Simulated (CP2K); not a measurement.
# Inner-shell spectrum of naphthalene, part 2 of 3

Aim: the absorption lines of gas-phase naphthalene (C K edge), atom by atom, and how they depend on functional, basis and the core-level correction.

CP2K 2026.2; core excitations of naphthalene by linear-response TDDFT with core-valence separation.

So far. Step 2 (Relaxing the start structure): The optimisation converged. Bond lengths (Å): C1–C2 1.417, C1–C10 1.380, C2–C3 1.380, C3–C4 1.422, C4–C5 1.421, C4–C9 1.438, C5–C6 1.380, C6–C7 1.417, C7–C8 1.380, C8–C9 1.422, C9–C10 1.421, C–H 1.090.

### Step 4. GW2X correction, C K edge

Level of this step: core excitations by linear-response TDDFT with core-valence separation, all-electron GAPW, PBEh(45%), GW2X correction of the core level (CP2K).

Changed: GW2X switched on. The orbitals of the earlier run with this functional and basis are copied in, so most of the SCF is skipped.

run.inp reads:

```
&GLOBAL
  PROJECT mol
  RUN_TYPE ENERGY
  PRINT_LEVEL LOW
  PREFERRED_DIAG_LIBRARY SCALAPACK
&END GLOBAL
&FORCE_EVAL
  &DFT
    BASIS_SET_FILE_NAME EMSL_BASIS_SETS
    POTENTIAL_FILE_NAME POTENTIAL
    AUTO_BASIS RI_XAS MEDIUM
    CHARGE 0
    &MGRID
      CUTOFF 300
      REL_CUTOFF 50
      NGRIDS 5
    &END MGRID
    &QS
      METHOD GAPW
    &END QS
    &POISSON
      PERIODIC NONE
      PSOLVER WAVELET
    &END POISSON
    &SCF
      SCF_GUESS RESTART
      EPS_SCF 1.0E-07
      MAX_SCF 60
    &END SCF
    &XC
      &XC_FUNCTIONAL
        &HYB_GGA_XC_PBEH
          _BETA 0.45
        &END HYB_GGA_XC_PBEH
      &END XC_FUNCTIONAL
      &HF
        FRACTION 0.45
        &MEMORY
          MAX_MEMORY 6000
        &END MEMORY
      &END HF
    &END XC
    &XAS_TDP
      &DONOR_STATES
        DEFINE_EXCITED BY_INDEX
        ATOM_LIST 1 3 4
        STATE_TYPES 1s 1s 1s
        N_SEARCH 10
        LOCALIZE
      &END DONOR_STATES
      TAMM_DANCOFF T
      N_EXCITED 30
      GRID C 150 200
      &KERNEL
        RI_REGION 3
        &XC_FUNCTIONAL
          &HYB_GGA_XC_PBEH
            _BETA 0.45
          &END HYB_GGA_XC_PBEH
        &END XC_FUNCTIONAL
        &EXACT_EXCHANGE
          FRACTION 0.45
        &END EXACT_EXCHANGE
      &END KERNEL
      &GW2X
      &END GW2X
    &END XAS_TDP
    &LOCALIZE
    &END LOCALIZE
  &END DFT
  &SUBSYS
    &CELL
      ABC 16 16 16
      PERIODIC NONE
    &END CELL
    &TOPOLOGY
      &CENTER_COORDINATES
      &END CENTER_COORDINATES
    &END TOPOLOGY
    &COORD
      C     2.279459    1.114868   -0.047021
      C     2.521428   -0.278326    0.043664
      C     1.466868   -1.167679    0.088955
      C     0.122793   -0.706849    0.045929
      C    -0.985993   -1.594308    0.090708
      C    -2.279457   -1.114869    0.047004
      C    -2.521429    0.278324   -0.043681
      C    -1.466869    1.167681   -0.088909
      C    -0.122793    0.706846   -0.045995
      C     0.985994    1.594311   -0.090662
      H     3.119927    1.808079   -0.081559
      H     3.547409   -0.645013    0.077410
      H     1.652824   -2.240640    0.158639
      H    -0.796389   -2.666753    0.160076
      H    -3.119926   -1.808077    0.081578
      H    -3.547410    0.645014   -0.077391
      H    -1.652823    2.240639   -0.158654
      H     0.796389    2.666752   -0.160091
    &END COORD
    &KIND C
      BASIS_SET aug-cc-pVDZ
      POTENTIAL ALL
    &END KIND
    &KIND H
      BASIS_SET aug-cc-pVDZ
      POTENTIAL ALL
    &END KIND
  &END SUBSYS
&END FORCE_EVAL
```

Command:

```sh
> OMP_NUM_THREADS=2 cp2k.psmp -i run.inp -o run.out
```

Numbers of over 12 decimals in the logs are rounded to 6 here.

The log of the run:

```text
 [... SCF ...]
 Total energy:                                              -385.512934
 [...]
  # Start of calculations for donor state of type 1s for atom   3 of kind C
    The following localized MO(s) have been associated with the donor state(s)
    based on the overlap with the components of a minimal STO basis:
                                             Spin   MO index     overlap(sum)
                                                1          7          0.96419
    The next best overlap for spin 1 is 0.00000 for MO with index    1
    Mulliken population analysis retricted to the associated MO(s) yields:
                                                  Spin  MO index     charge
                                                     1         7      0.961
    - GW2X correction for donor MO with spin  1 and MO index    7:
                             iteration                convergence (eV)
                                     1                       10.893020
                                     2                        2.390770
                                     3                        0.040992
                                     4                        0.000010
      Final GW2X shift for this donor MO (eV):   5.780090
    Calculations done:
    First singlet XAS excitation energy (eV):                286.777081
    Ionization potentials for XPS (GW2X):                    291.922033
  # Start of calculations for donor state of type 1s for atom   4 of kind C
    The following localized MO(s) have been associated with the donor state(s)
    based on the overlap with the components of a minimal STO basis:
                                             Spin   MO index     overlap(sum)
                                                1          2          0.96453
    The next best overlap for spin 1 is 0.00000 for MO with index    1
    Mulliken population analysis retricted to the associated MO(s) yields:
                                                  Spin  MO index     charge
                                                     1         2      0.962
    - GW2X correction for donor MO with spin  1 and MO index    2:
                             iteration                convergence (eV)
[...]
Final GW2X shift for this donor MO (eV):   5.552758
    Calculations done:
    First singlet XAS excitation energy (eV):                287.398731
    Ionization potentials for XPS (GW2X):                    291.917236
  # Computing the RI 3-center Exchange integrals for batch    2(/   2) of 1 atoms of kind: C
  # Start of calculations for donor state of type 1s for atom   1 of kind C
    The following localized MO(s) have been associated with the donor state(s)
    based on the overlap with the components of a minimal STO basis:
                                             Spin   MO index     overlap(sum)
                                                1          9          0.97422
    The next best overlap for spin 1 is 0.00000 for MO with index    1
    Mulliken population analysis retricted to the associated MO(s) yields:
                                                  Spin  MO index     charge
                                                     1         9      0.972
    - GW2X correction for donor MO with spin  1 and MO index    9:
                             iteration                convergence (eV)
[...]
3                        0.041574
                                     4                        0.000011
      Final GW2X shift for this donor MO (eV):   5.684190
    Calculations done:
    First singlet XAS excitation energy (eV):                286.965389
    Ionization potentials for XPS (GW2X):                    291.820809
  !===========================================================================!
  !     End of TDDFPT driven X-rays absorption spectroscopy calculations      !
  !===========================================================================!
 ENERGY| Total FORCE_EVAL ( QS ) energy [hartree]           -383.371688
```

Wall time 2 min (2 threads of Intel Xeon Platinum 8488C (Sapphire Rapids), shared host); peak memory 6.5 GiB; 3.6 min of CPU time.

The closing ENERGY line (-383.372 Ha) differs from the SCF total energy (-385.513 Ha); it is printed after the GW2X step and isn't used here.

Against PBEh(45%) in aug-cc-pVDZ, the leading lines move by +5.68 eV (C1, to 286.96), +5.78 eV (C3, to 286.78) and +5.55 eV (C4, to 287.40).

| atom | GW2X shift (eV) | core ionisation energy (eV) | leading line (eV) | term value (eV) |
| --- | --- | --- | --- | --- |
| C1 | 5.68 | 291.82 | 286.96 | 4.86 |
| C3 | 5.78 | 291.92 | 286.78 | 5.14 |
| C4 | 5.55 | 291.92 | 287.40 | 4.52 |

### Step 5. Another functional, C K edge

Changed: functional from PBEh(45%) to PBEh(60%).

run.inp reads:

```
&GLOBAL
  PROJECT mol
  RUN_TYPE ENERGY
  PRINT_LEVEL LOW
  PREFERRED_DIAG_LIBRARY SCALAPACK
&END GLOBAL
&FORCE_EVAL
  &DFT
    BASIS_SET_FILE_NAME EMSL_BASIS_SETS
    POTENTIAL_FILE_NAME POTENTIAL
    AUTO_BASIS RI_XAS MEDIUM
    CHARGE 0
    &MGRID
      CUTOFF 300
      REL_CUTOFF 50
      NGRIDS 5
    &END MGRID
    &QS
      METHOD GAPW
    &END QS
    &POISSON
      PERIODIC NONE
      PSOLVER WAVELET
    &END POISSON
    &SCF
      SCF_GUESS ATOMIC
      EPS_SCF 1.0E-07
      MAX_SCF 60
    &END SCF
    &XC
      &XC_FUNCTIONAL
        &HYB_GGA_XC_PBEH
          _BETA 0.60
        &END HYB_GGA_XC_PBEH
      &END XC_FUNCTIONAL
      &HF
        FRACTION 0.6
        &MEMORY
          MAX_MEMORY 6000
        &END MEMORY
      &END HF
    &END XC
    &XAS_TDP
      &DONOR_STATES
        DEFINE_EXCITED BY_INDEX
        ATOM_LIST 1 3 4
        STATE_TYPES 1s 1s 1s
        N_SEARCH 10
        LOCALIZE
      &END DONOR_STATES
      TAMM_DANCOFF T
      N_EXCITED 30
      GRID C 150 200
      &KERNEL
        RI_REGION 3
        &XC_FUNCTIONAL
          &HYB_GGA_XC_PBEH
            _BETA 0.60
          &END HYB_GGA_XC_PBEH
        &END XC_FUNCTIONAL
        &EXACT_EXCHANGE
          FRACTION 0.6
        &END EXACT_EXCHANGE
      &END KERNEL
    &END XAS_TDP
    &LOCALIZE
    &END LOCALIZE
  &END DFT
  &SUBSYS
    &CELL
      ABC 16 16 16
      PERIODIC NONE
    &END CELL
    &TOPOLOGY
      &CENTER_COORDINATES
      &END CENTER_COORDINATES
    &END TOPOLOGY
    &COORD
      C     2.279459    1.114868   -0.047021
      C     2.521428   -0.278326    0.043664
      C     1.466868   -1.167679    0.088955
      C     0.122793   -0.706849    0.045929
      C    -0.985993   -1.594308    0.090708
      C    -2.279457   -1.114869    0.047004
      C    -2.521429    0.278324   -0.043681
      C    -1.466869    1.167681   -0.088909
      C    -0.122793    0.706846   -0.045995
      C     0.985994    1.594311   -0.090662
      H     3.119927    1.808079   -0.081559
      H     3.547409   -0.645013    0.077410
      H     1.652824   -2.240640    0.158639
      H    -0.796389   -2.666753    0.160076
      H    -3.119926   -1.808077    0.081578
      H    -3.547410    0.645014   -0.077391
      H    -1.652823    2.240639   -0.158654
      H     0.796389    2.666752   -0.160091
    &END COORD
    &KIND C
      BASIS_SET aug-cc-pVDZ
      POTENTIAL ALL
    &END KIND
    &KIND H
      BASIS_SET aug-cc-pVDZ
      POTENTIAL ALL
    &END KIND
  &END SUBSYS
&END FORCE_EVAL
```

The log of the run:

```text
 [... SCF ...]
 Total energy:                                              -385.546803
 [...]
  # Start of calculations for donor state of type 1s for atom   3 of kind C
    The following localized MO(s) have been associated with the donor state(s)
    based on the overlap with the components of a minimal STO basis:
                                             Spin   MO index     overlap(sum)
                                                1          6          0.97010
[...]
Mulliken population analysis retricted to the associated MO(s) yields:
                                                  Spin  MO index     charge
                                                     1        10      0.976
    Calculations done:
    First singlet XAS excitation energy (eV):                285.366072
  !===========================================================================!
  !     End of TDDFPT driven X-rays absorption spectroscopy calculations      !
  !===========================================================================!
 ENERGY| Total FORCE_EVAL ( QS ) energy [hartree]           -385.546803
```

Wall time 5.1 min (2 threads); peak memory 6 GiB; 9.2 min of CPU time.

Against PBEh(45%) in aug-cc-pVDZ, the leading lines move by +4.09 eV (C1, to 285.37), +4.13 eV (C3, to 285.13) and +4.09 eV (C4, to 285.94); the strength of C1's goes from 0.0482 to 0.0590. The next line of C1 over the strength cut lies 2.77 eV higher, against 1.83.

### Step 6. GW2X on another functional, C K edge

Changed: functional from PBEh(45%) to PBEh(60%) and GW2X switched on. The orbitals of the earlier run with this functional and basis are copied in, so most of the SCF is skipped.

run.inp reads:

```
&GLOBAL
  PROJECT mol
  RUN_TYPE ENERGY
  PRINT_LEVEL LOW
  PREFERRED_DIAG_LIBRARY SCALAPACK
&END GLOBAL
&FORCE_EVAL
  &DFT
    BASIS_SET_FILE_NAME EMSL_BASIS_SETS
    POTENTIAL_FILE_NAME POTENTIAL
    AUTO_BASIS RI_XAS MEDIUM
    CHARGE 0
    &MGRID
      CUTOFF 300
      REL_CUTOFF 50
      NGRIDS 5
    &END MGRID
    &QS
      METHOD GAPW
    &END QS
    &POISSON
      PERIODIC NONE
      PSOLVER WAVELET
    &END POISSON
    &SCF
      SCF_GUESS RESTART
      EPS_SCF 1.0E-07
      MAX_SCF 60
    &END SCF
    &XC
      &XC_FUNCTIONAL
        &HYB_GGA_XC_PBEH
          _BETA 0.60
        &END HYB_GGA_XC_PBEH
      &END XC_FUNCTIONAL
      &HF
        FRACTION 0.6
        &MEMORY
          MAX_MEMORY 6000
        &END MEMORY
      &END HF
    &END XC
    &XAS_TDP
      &DONOR_STATES
        DEFINE_EXCITED BY_INDEX
        ATOM_LIST 1 3 4
        STATE_TYPES 1s 1s 1s
        N_SEARCH 10
        LOCALIZE
      &END DONOR_STATES
      TAMM_DANCOFF T
      N_EXCITED 30
      GRID C 150 200
      &KERNEL
        RI_REGION 3
        &XC_FUNCTIONAL
          &HYB_GGA_XC_PBEH
            _BETA 0.60
          &END HYB_GGA_XC_PBEH
        &END XC_FUNCTIONAL
        &EXACT_EXCHANGE
          FRACTION 0.6
        &END EXACT_EXCHANGE
      &END KERNEL
      &GW2X
      &END GW2X
    &END XAS_TDP
    &LOCALIZE
    &END LOCALIZE
  &END DFT
  &SUBSYS
    &CELL
      ABC 16 16 16
      PERIODIC NONE
    &END CELL
    &TOPOLOGY
      &CENTER_COORDINATES
      &END CENTER_COORDINATES
    &END TOPOLOGY
    &COORD
      C     2.279459    1.114868   -0.047021
      C     2.521428   -0.278326    0.043664
      C     1.466868   -1.167679    0.088955
      C     0.122793   -0.706849    0.045929
      C    -0.985993   -1.594308    0.090708
      C    -2.279457   -1.114869    0.047004
      C    -2.521429    0.278324   -0.043681
      C    -1.466869    1.167681   -0.088909
      C    -0.122793    0.706846   -0.045995
      C     0.985994    1.594311   -0.090662
      H     3.119927    1.808079   -0.081559
      H     3.547409   -0.645013    0.077410
      H     1.652824   -2.240640    0.158639
      H    -0.796389   -2.666753    0.160076
      H    -3.119926   -1.808077    0.081578
      H    -3.547410    0.645014   -0.077391
      H    -1.652823    2.240639   -0.158654
      H     0.796389    2.666752   -0.160091
    &END COORD
    &KIND C
      BASIS_SET aug-cc-pVDZ
      POTENTIAL ALL
    &END KIND
    &KIND H
      BASIS_SET aug-cc-pVDZ
      POTENTIAL ALL
    &END KIND
  &END SUBSYS
&END FORCE_EVAL
```

The log of the run:

```text
 [... SCF ...]
 Total energy:                                              -385.546803
 [...]
  # Start of calculations for donor state of type 1s for atom   3 of kind C
    The following localized MO(s) have been associated with the donor state(s)
    based on the overlap with the components of a minimal STO basis:
                                             Spin   MO index     overlap(sum)
                                                1          6          0.97010
[...]
4                        0.000010
      Final GW2X shift for this donor MO (eV):   0.227677
    Calculations done:
    First singlet XAS excitation energy (eV):                285.593749
    Ionization potentials for XPS (GW2X):                    291.924356
  !===========================================================================!
  !     End of TDDFPT driven X-rays absorption spectroscopy calculations      !
  !===========================================================================!
 ENERGY| Total FORCE_EVAL ( QS ) energy [hartree]           -383.380590
```

Elapsed: 1.7 min, on 2 threads; peak memory 6.5 GiB; 3.2 min of CPU time.

The closing ENERGY line (-383.381 Ha) differs from the SCF total energy (-385.547 Ha); it is printed after the GW2X step and isn't used here.

Against PBEh(45%) in aug-cc-pVDZ, the leading lines move by +4.31 eV (C1, to 285.59), +4.41 eV (C3, to 285.41) and +4.12 eV (C4, to 285.97). The next line of C1 over the strength cut lies 2.78 eV higher, against 1.83.

```
atom  GW2X shift (eV)  core ionisation energy (eV)  leading line (eV)  term value (eV)
  C1             0.23                       291.92             285.59             6.33
  C3             0.28                       291.98             285.41             6.57
  C4             0.03                       291.96             285.97             5.99
```

### Step 7. Another basis, C K edge

Changed: basis from aug-cc-pVDZ to 6-311G**.

run.inp reads:

```
&GLOBAL
  PROJECT mol
  RUN_TYPE ENERGY
  PRINT_LEVEL LOW
  PREFERRED_DIAG_LIBRARY SCALAPACK
&END GLOBAL
&FORCE_EVAL
  &DFT
    BASIS_SET_FILE_NAME EMSL_BASIS_SETS
    POTENTIAL_FILE_NAME POTENTIAL
    AUTO_BASIS RI_XAS MEDIUM
    CHARGE 0
    &MGRID
      CUTOFF 300
      REL_CUTOFF 50
      NGRIDS 5
    &END MGRID
    &QS
      METHOD GAPW
    &END QS
    &POISSON
      PERIODIC NONE
      PSOLVER WAVELET
    &END POISSON
    &SCF
      SCF_GUESS ATOMIC
      EPS_SCF 1.0E-07
      MAX_SCF 60
    &END SCF
    &XC
      &XC_FUNCTIONAL
        &HYB_GGA_XC_PBEH
          _BETA 0.45
        &END HYB_GGA_XC_PBEH
      &END XC_FUNCTIONAL
      &HF
        FRACTION 0.45
        &MEMORY
          MAX_MEMORY 6000
        &END MEMORY
      &END HF
    &END XC
    &XAS_TDP
      &DONOR_STATES
        DEFINE_EXCITED BY_INDEX
        ATOM_LIST 1 3 4
        STATE_TYPES 1s 1s 1s
        N_SEARCH 10
        LOCALIZE
      &END DONOR_STATES
      TAMM_DANCOFF T
      N_EXCITED 30
      GRID C 150 200
      &KERNEL
        RI_REGION 3
        &XC_FUNCTIONAL
          &HYB_GGA_XC_PBEH
            _BETA 0.45
          &END HYB_GGA_XC_PBEH
        &END XC_FUNCTIONAL
        &EXACT_EXCHANGE
          FRACTION 0.45
        &END EXACT_EXCHANGE
      &END KERNEL
    &END XAS_TDP
    &LOCALIZE
    &END LOCALIZE
  &END DFT
  &SUBSYS
    &CELL
      ABC 16 16 16
      PERIODIC NONE
    &END CELL
    &TOPOLOGY
      &CENTER_COORDINATES
      &END CENTER_COORDINATES
    &END TOPOLOGY
    &COORD
      C     2.279459    1.114868   -0.047021
      C     2.521428   -0.278326    0.043664
      C     1.466868   -1.167679    0.088955
      C     0.122793   -0.706849    0.045929
      C    -0.985993   -1.594308    0.090708
      C    -2.279457   -1.114869    0.047004
      C    -2.521429    0.278324   -0.043681
      C    -1.466869    1.167681   -0.088909
      C    -0.122793    0.706846   -0.045995
      C     0.985994    1.594311   -0.090662
      H     3.119927    1.808079   -0.081559
      H     3.547409   -0.645013    0.077410
      H     1.652824   -2.240640    0.158639
      H    -0.796389   -2.666753    0.160076
      H    -3.119926   -1.808077    0.081578
      H    -3.547410    0.645014   -0.077391
      H    -1.652823    2.240639   -0.158654
      H     0.796389    2.666752   -0.160091
    &END COORD
    &KIND C
      BASIS_SET 6-311G**
      POTENTIAL ALL
    &END KIND
    &KIND H
      BASIS_SET 6-311G**
      POTENTIAL ALL
    &END KIND
  &END SUBSYS
&END FORCE_EVAL
```

The log of the run:

```text
 [... SCF ...]
 Total energy:                                              -385.547479
 [...]
  # Start of calculations for donor state of type 1s for atom   3 of kind C
    The following localized MO(s) have been associated with the donor state(s)
    based on the overlap with the components of a minimal STO basis:
                                             Spin   MO index     overlap(sum)
                                                1          3          0.99865
[...]
Mulliken population analysis retricted to the associated MO(s) yields:
                                                  Spin  MO index     charge
                                                     1        10      0.999
    Calculations done:
    First singlet XAS excitation energy (eV):                281.038410
  !===========================================================================!
  !     End of TDDFPT driven X-rays absorption spectroscopy calculations      !
  !===========================================================================!
 ENERGY| Total FORCE_EVAL ( QS ) energy [hartree]           -385.547479
```

Wall time 2 min (2 threads); peak memory 3.1 GiB.

Against PBEh(45%) in aug-cc-pVDZ, the leading lines move by -0.24 eV (C1, to 281.04), -0.15 eV (C3, to 280.85) and -0.13 eV (C4, to 281.72).

```
                             atom  energy (eV)  states  strength, one atom
C1 (bonded to 2 C and H), 4 alike       281.04       1              0.0495
                                        282.89       1              0.0036
                                        284.60       1              0.0209
                                        286.67       1              0.0075
C3 (bonded to 2 C and H), 4 alike       280.85       1              0.0493
                                        284.48       1              0.0044
                                        284.69       1              0.0232
                                        286.48       1              0.0016
      C4 (bonded to 3 C), 2 alike       281.72       1              0.0542
                                        283.99       1              0.0028
                                        286.73       2              0.0043
                                        287.73       1              0.0046
```

(Part 2 of 3 ends here.)

[Banner, clock and machine lines of the logs are left out without a mark of their own.]

[Logs are printed without paths, hosts, clocks, repeated set-up lines and the standing remarks that a program may print on its own settings, such as how far it seeks lower states.]

[Hosts, paths, dates, database ids (printed as entryN), source tags and the programs' standing remarks are cut or masked in the printed files.]
